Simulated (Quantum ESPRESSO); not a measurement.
# puckered SnS, 1 layer, stepped through biaxial strain, part 6 of 7

What law, if any, do the results for puckered SnS, 1 layer follow against biaxial strain?

Quantum ESPRESSO 7.5; plane-wave DFT, PBE, GBRV ultrasoft pseudopotentials.

So far. Step 9 (Relaxation with pw.x, 3 %): The relaxation lowers the energy by 8 meV an atom.

### 11. Relaxing the ions, 4 %

m8.relax.in reads:

```
&control
  prefix = 'm8.relax'
  outdir = './out'
  pseudo_dir = './pseudo'
  nstep = 40
  forc_conv_thr = 0.0003
  calculation = 'relax'
  tstress = .true.
/
&system
  ibrav = 0
  nat = 4
  ntyp = 2
  ecutwfc = 50
  ecutrho = 250
  occupations = 'smearing'
  smearing = 'fd'
  degauss = 0.002
/
&electrons
  conv_thr = 1e-09
  mixing_beta = 0.4
  electron_maxstep = 120
  mixing_mode = 'plain'
/
&ions
/
ATOMIC_SPECIES
  Sn  118.7100  sn_pbe_v1.4.uspp.F.UPF
  S   32.0600  s_pbe_v1.4.uspp.F.UPF
CELL_PARAMETERS angstrom
  4.37462029576000 0.00000000000000 0.00000000000000
  0.00000000000000 4.20861605424000 0.00000000000000
  0.00000000000000 0.00000000000000 17.63760000000000
ATOMIC_POSITIONS crystal
  Sn  0.032223951400 0.000000000000 0.417620261500
  S   0.467776048600 0.500000000000 0.436210213000
  S   0.967776048600 0.000000000000 0.563789787000
  Sn  0.532223951400 0.500000000000 0.582379738500
K_POINTS automatic
  8 8 1 0 0 0
```

Run with:

```
$ OMP_NUM_THREADS=1 mpirun -n 4 pw.x -nk 4 -in m8.relax.in > m8.relax.out
```

The log of the run:

```text
[banner, memory and clock lines left out]
Program PWSCF v.7.5 starts
[...]
Message from routine setup:
[...]
number of electrons       =        40.00
     number of Kohn-Sham states=           24
     kinetic-energy cutoff     =      50.0000  Ry
     charge density cutoff     =     250.0000  Ry
[...]
number of k points=    25  Fermi-Dirac smearing, width (Ry)=  0.0020
[...]
Dense  grid:   146179 G-vectors     FFT dimensions: (  48,  48, 180)
[...]
negative rho (up, down):  2.788E-04 0.000E+00
     Starting wfcs are   26 randomized atomic wfcs
[...]
negative rho (up, down):  1.003E-04 0.000E+00
[...]
estimated scf accuracy    <       1.34493601 Ry
[...]
negative rho (up, down):  1.840E-04 0.000E+00
[...]
estimated scf accuracy    <       0.11370820 Ry
[...]
negative rho (up, down):  2.691E-04 0.000E+00
[...]
estimated scf accuracy    <       0.01154070 Ry
[...]
negative rho (up, down):  3.483E-04 0.000E+00
[...]
estimated scf accuracy    <       0.00167488 Ry
[...]
negative rho (up, down):  3.686E-04 0.000E+00
[...]
estimated scf accuracy    <       0.00004995 Ry
[...]
negative rho (up, down):  3.836E-04 0.000E+00
[...]
estimated scf accuracy    <       0.00001879 Ry
[...]
negative rho (up, down):  3.890E-04 0.000E+00
[...]
estimated scf accuracy    <       0.00000867 Ry
[...]
negative rho (up, down):  3.922E-04 0.000E+00
[...]
estimated scf accuracy    <       0.00000023 Ry
[...]
negative rho (up, down):  3.934E-04 0.000E+00
[...]
estimated scf accuracy    <       0.00000017 Ry
[...]
negative rho (up, down):  3.942E-04 0.000E+00
[...]
estimated scf accuracy    <          5.3E-09 Ry
[...]
negative rho (up, down):  3.947E-04 0.000E+00
[...]
estimated scf accuracy    <          5.7E-09 Ry
[...]
negative rho (up, down):  3.954E-04 0.000E+00
[...]
the Fermi energy is    -0.5034 ev
!    total energy              =    -366.79967101 Ry
     estimated scf accuracy    <          6.0E-10 Ry
     smearing contrib. (-TS)   =      -0.00000000 Ry
     internal energy E=F+TS    =    -366.79967101 Ry
[...]
one-electron contribution =   -1009.04478748 Ry
     hartree contribution      =     516.68548254 Ry
     xc contribution           =    -102.65073339 Ry
     ewald contribution        =     228.21036733 Ry
     convergence has been achieved in  12 iterations
     negative rho (up, down):  3.954E-04 0.000E+00
[...]
Total force =     0.024387     Total SCF correction =     0.000158
[...]
negative rho (up, down):  3.954E-04 0.000E+00
[...]
negative rho (up, down):  3.953E-04 0.000E+00
[...]
negative rho (up, down):  3.955E-04 0.000E+00
[...]
estimated scf accuracy    <       0.00003387 Ry
[...]
negative rho (up, down):  3.955E-04 0.000E+00
[...]
estimated scf accuracy    <       0.00000375 Ry
[...]
negative rho (up, down):  3.955E-04 0.000E+00
[...]
estimated scf accuracy    <       0.00000095 Ry
[...]
negative rho (up, down):  3.955E-04 0.000E+00
[...]
estimated scf accuracy    <       0.00000009 Ry
[...]
negative rho (up, down):  3.954E-04 0.000E+00
[...]
estimated scf accuracy    <       0.00000002 Ry
[...]
negative rho (up, down):  3.954E-04 0.000E+00
[...]
estimated scf accuracy    <          2.6E-09 Ry
[...]
negative rho (up, down):  3.953E-04 0.000E+00
[...]
the Fermi energy is    -0.5038 ev
!    total energy              =    -366.80023365 Ry
     estimated scf accuracy    <          2.5E-10 Ry
     smearing contrib. (-TS)   =      -0.00000000 Ry
     internal energy E=F+TS    =    -366.80023365 Ry
[...]
one-electron contribution =   -1011.14587948 Ry
     hartree contribution      =     517.72775598 Ry
     xc contribution           =    -102.65760113 Ry
     ewald contribution        =     229.27549098 Ry
     convergence has been achieved in   7 iterations
     negative rho (up, down):  3.953E-04 0.000E+00
[...]
Total force =     0.021896     Total SCF correction =     0.000019
[...]
negative rho (up, down):  3.953E-04 0.000E+00
[...]
WARNING: bfgs curvature condition failed, Theta= 0.895
[...]
negative rho (up, down):  3.957E-04 0.000E+00
[...]
negative rho (up, down):  3.960E-04 0.000E+00
[...]
estimated scf accuracy    <       0.00003919 Ry
[...]
negative rho (up, down):  3.961E-04 0.000E+00
[...]
estimated scf accuracy    <       0.00000471 Ry
[...]
negative rho (up, down):  3.964E-04 0.000E+00
[...]
estimated scf accuracy    <       0.00000118 Ry
[...]
negative rho (up, down):  3.963E-04 0.000E+00
[...]
estimated scf accuracy    <       0.00000012 Ry
[...]
negative rho (up, down):  3.962E-04 0.000E+00
[...]
estimated scf accuracy    <       0.00000003 Ry
[...]
negative rho (up, down):  3.962E-04 0.000E+00
[...]
estimated scf accuracy    <          3.6E-09 Ry
[...]
negative rho (up, down):  3.962E-04 0.000E+00
[...]
estimated scf accuracy    <          3.4E-10 Ry
[...]
negative rho (up, down):  3.962E-04 0.000E+00
[...]
estimated scf accuracy    <          7.5E-10 Ry
[...]
negative rho (up, down):  3.962E-04 0.000E+00
[...]
the Fermi energy is    -0.5042 ev
!    total energy              =    -366.80079676 Ry
     estimated scf accuracy    <          7.5E-12 Ry
     smearing contrib. (-TS)   =      -0.00000000 Ry
     internal energy E=F+TS    =    -366.80079676 Ry
[...]
one-electron contribution =   -1013.33542488 Ry
     hartree contribution      =     518.81340369 Ry
     xc contribution           =    -102.66490236 Ry
     ewald contribution        =     230.38612679 Ry
     convergence has been achieved in   9 iterations
     negative rho (up, down):  3.962E-04 0.000E+00
[...]
Total force =     0.019513     Total SCF correction =     0.000013
[...]
negative rho (up, down):  3.962E-04 0.000E+00
[...]
negative rho (up, down):  3.964E-04 0.000E+00
[...]
negative rho (up, down):  3.975E-04 0.000E+00
[...]
estimated scf accuracy    <       0.00007345 Ry
[...]
negative rho (up, down):  3.982E-04 0.000E+00
[...]
estimated scf accuracy    <       0.00001089 Ry
[...]
negative rho (up, down):  3.988E-04 0.000E+00
[...]
estimated scf accuracy    <       0.00000232 Ry
[...]
negative rho (up, down):  3.989E-04 0.000E+00
[...]
estimated scf accuracy    <       0.00000021 Ry
[...]
negative rho (up, down):  3.989E-04 0.000E+00
[...]
estimated scf accuracy    <       0.00000005 Ry
[...]
estimated scf accuracy    <       0.00002506 Ry
[...]
negative rho (up, down):  4.058E-04 0.000E+00
[...]
estimated scf accuracy    <       0.00000496 Ry
[...]
negative rho (up, down):  4.062E-04 0.000E+00
[...]
estimated scf accuracy    <       0.00000054 Ry
[...]
negative rho (up, down):  4.065E-04 0.000E+00
[...]
estimated scf accuracy    <       0.00000011 Ry
[...]
negative rho (up, down):  4.068E-04 0.000E+00
[...]
estimated scf accuracy    <       0.00000001 Ry
[...]
negative rho (up, down):  4.069E-04 0.000E+00
[...]
estimated scf accuracy    <          2.1E-09 Ry
[...]
negative rho (up, down):  4.070E-04 0.000E+00
[...]
estimated scf accuracy    <          2.6E-10 Ry
[...]
negative rho (up, down):  4.071E-04 0.000E+00
[...]
estimated scf accuracy    <          7.5E-11 Ry
[...]
negative rho (up, down):  4.072E-04 0.000E+00
[...]
the Fermi energy is    -0.4839 ev
!    total energy              =    -366.80240436 Ry
     estimated scf accuracy    <          1.5E-12 Ry
     smearing contrib. (-TS)   =      -0.00000000 Ry
     internal energy E=F+TS    =    -366.80240436 Ry
[...]
one-electron contribution =   -1020.67614144 Ry
     hartree contribution      =     522.45080062 Ry
     xc contribution           =    -102.69067042 Ry
     ewald contribution        =     234.11360688 Ry
     convergence has been achieved in  10 iterations
     negative rho (up, down):  4.072E-04 0.000E+00
[...]
Total force =     0.012715     Total SCF correction =     0.000001
[...]
negative rho (up, down):  4.072E-04 0.000E+00
[...]
negative rho (up, down):  4.042E-04 0.000E+00
[...]
negative rho (up, down):  4.095E-04 0.000E+00
[...]
estimated scf accuracy    <       0.00035468 Ry
[...]
negative rho (up, down):  4.142E-04 0.000E+00
[...]
estimated scf accuracy    <       0.00005890 Ry
[...]
negative rho (up, down):  4.180E-04 0.000E+00
[...]
estimated scf accuracy    <       0.00001040 Ry
[...]
negative rho (up, down):  4.193E-04 0.000E+00
[...]
estimated scf accuracy    <       0.00000151 Ry
[...]
negative rho (up, down):  4.202E-04 0.000E+00
[...]
estimated scf accuracy    <       0.00000032 Ry
[...]
negative rho (up, down):  4.209E-04 0.000E+00
[...]
estimated scf accuracy    <       0.00000004 Ry
[...]
negative rho (up, down):  4.212E-04 0.000E+00
[...]
estimated scf accuracy    <          5.9E-09 Ry
[...]
negative rho (up, down):  4.215E-04 0.000E+00
[...]
estimated scf accuracy    <          5.5E-10 Ry
[...]
negative rho (up, down):  4.217E-04 0.000E+00
[...]
estimated scf accuracy    <          4.4E-10 Ry
[...]
negative rho (up, down):  4.219E-04 0.000E+00
[...]
the Fermi energy is    -0.4355 ev
!    total energy              =    -366.80312254 Ry
     estimated scf accuracy    <          5.1E-12 Ry
     smearing contrib. (-TS)   =      -0.00000000 Ry
     internal energy E=F+TS    =    -366.80312254 Ry
[...]
one-electron contribution =   -1026.42271984 Ry
     hartree contribution      =     525.29515709 Ry
     xc contribution           =    -102.71229661 Ry
     ewald contribution        =     237.03673683 Ry
     convergence has been achieved in  10 iterations
     negative rho (up, down):  4.219E-04 0.000E+00
[...]
Total force =     0.010895     Total SCF correction =     0.000008
[...]
negative rho (up, down):  4.219E-04 0.000E+00
[...]
negative rho (up, down):  4.239E-04 0.000E+00
[...]
negative rho (up, down):  4.249E-04 0.000E+00
[...]
estimated scf accuracy    <       0.00004168 Ry
[...]
negative rho (up, down):  4.256E-04 0.000E+00
[...]
estimated scf accuracy    <       0.00001036 Ry
[...]
negative rho (up, down):  4.260E-04 0.000E+00
[...]
estimated scf accuracy    <       0.00000084 Ry
[...]
negative rho (up, down):  4.260E-04 0.000E+00
[...]
estimated scf accuracy    <       0.00000025 Ry
[...]
negative rho (up, down):  4.261E-04 0.000E+00
[...]
estimated scf accuracy    <       0.00000004 Ry
[...]
negative rho (up, down):  4.262E-04 0.000E+00
[...]
estimated scf accuracy    <          2.5E-09 Ry
[...]
negative rho (up, down):  4.262E-04 0.000E+00
[...]
estimated scf accuracy    <          4.5E-09 Ry
[...]
negative rho (up, down):  4.262E-04 0.000E+00
[...]
estimated scf accuracy    <          3.6E-10 Ry
[...]
negative rho (up, down):  4.263E-04 0.000E+00
[...]
the Fermi energy is    -0.4053 ev
!    total energy              =    -366.80327261 Ry
     estimated scf accuracy    <          9.7E-12 Ry
     smearing contrib. (-TS)   =      -0.00000000 Ry
     internal energy E=F+TS    =    -366.80327261 Ry
[...]
one-electron contribution =   -1027.67703791 Ry
     hartree contribution      =     525.91403717 Ry
     xc contribution           =    -102.71805872 Ry
     ewald contribution        =     237.67778684 Ry
     convergence has been achieved in   9 iterations
     negative rho (up, down):  4.263E-04 0.000E+00
[...]
Total force =     0.009987     Total SCF correction =     0.000012
[...]
negative rho (up, down):  4.263E-04 0.000E+00
[...]
negative rho (up, down):  4.264E-04 0.000E+00
[...]
negative rho (up, down):  4.267E-04 0.000E+00
[...]
estimated scf accuracy    <       0.00002921 Ry
[...]
negative rho (up, down):  4.270E-04 0.000E+00
[...]
estimated scf accuracy    <       0.00000514 Ry
[...]
negative rho (up, down):  4.271E-04 0.000E+00
[...]
estimated scf accuracy    <       0.00000061 Ry
[...]
negative rho (up, down):  4.272E-04 0.000E+00
[...]
estimated scf accuracy    <       0.00000017 Ry
[...]
negative rho (up, down):  4.273E-04 0.000E+00
[...]
estimated scf accuracy    <       0.00000002 Ry
[...]
negative rho (up, down):  4.273E-04 0.000E+00
[...]
estimated scf accuracy    <          1.8E-09 Ry
[...]
negative rho (up, down):  4.273E-04 0.000E+00
[...]
estimated scf accuracy    <          5.4E-10 Ry
[...]
negative rho (up, down):  4.274E-04 0.000E+00
[...]
estimated scf accuracy    <          4.6E-10 Ry
[...]
negative rho (up, down):  4.274E-04 0.000E+00
[...]
the Fermi energy is    -0.3738 ev
!    total energy              =    -366.80340558 Ry
     estimated scf accuracy    <          6.8E-12 Ry
     smearing contrib. (-TS)   =      -0.00000000 Ry
     internal energy E=F+TS    =    -366.80340558 Ry
[...]
one-electron contribution =   -1027.08324889 Ry
     hartree contribution      =     525.61685081 Ry
     xc contribution           =    -102.71771047 Ry
     ewald contribution        =     237.38070297 Ry
     convergence has been achieved in   9 iterations
     negative rho (up, down):  4.274E-04 0.000E+00
[...]
Total force =     0.006992     Total SCF correction =     0.000012
[...]
negative rho (up, down):  4.274E-04 0.000E+00
[...]
negative rho (up, down):  4.238E-04 0.000E+00
[...]
negative rho (up, down):  4.238E-04 0.000E+00
[...]
estimated scf accuracy    <       0.00004837 Ry
[...]
negative rho (up, down):  4.242E-04 0.000E+00
[...]
estimated scf accuracy    <       0.00000433 Ry
[...]
negative rho (up, down):  4.244E-04 0.000E+00
[...]
estimated scf accuracy    <       0.00000097 Ry
[...]
negative rho (up, down):  4.246E-04 0.000E+00
[...]
estimated scf accuracy    <       0.00000013 Ry
[...]
negative rho (up, down):  4.248E-04 0.000E+00
[...]
estimated scf accuracy    <       0.00000002 Ry
[...]
negative rho (up, down):  4.249E-04 0.000E+00
[...]
estimated scf accuracy    <          3.4E-09 Ry
[...]
negative rho (up, down):  4.250E-04 0.000E+00
[...]
estimated scf accuracy    <          5.2E-10 Ry
[...]
negative rho (up, down):  4.250E-04 0.000E+00
[...]
estimated scf accuracy    <          8.3E-11 Ry
[...]
negative rho (up, down):  4.250E-04 0.000E+00
[...]
```

It took 8 min on 4 MPI ranks of Arm Neoverse V2, shared host; peak memory 1.1 GiB; 32 min of CPU time.

(Continued in part 7 of 7.)

[Logs are printed without paths, hosts, clocks, repeated set-up lines and the standing remarks that a program may print on its own settings, such as how far it seeks lower states.]

[Hosts, paths, dates, database ids (printed as entryN), source tags and the programs' standing remarks are cut or masked in the printed files.]

[Maps of the electrostatic potential energy from the unnamed code leave out the sawtooth potential of an applied field or a dipole correction, so their vacuum need not be flat; planar profiles and work functions include it.]
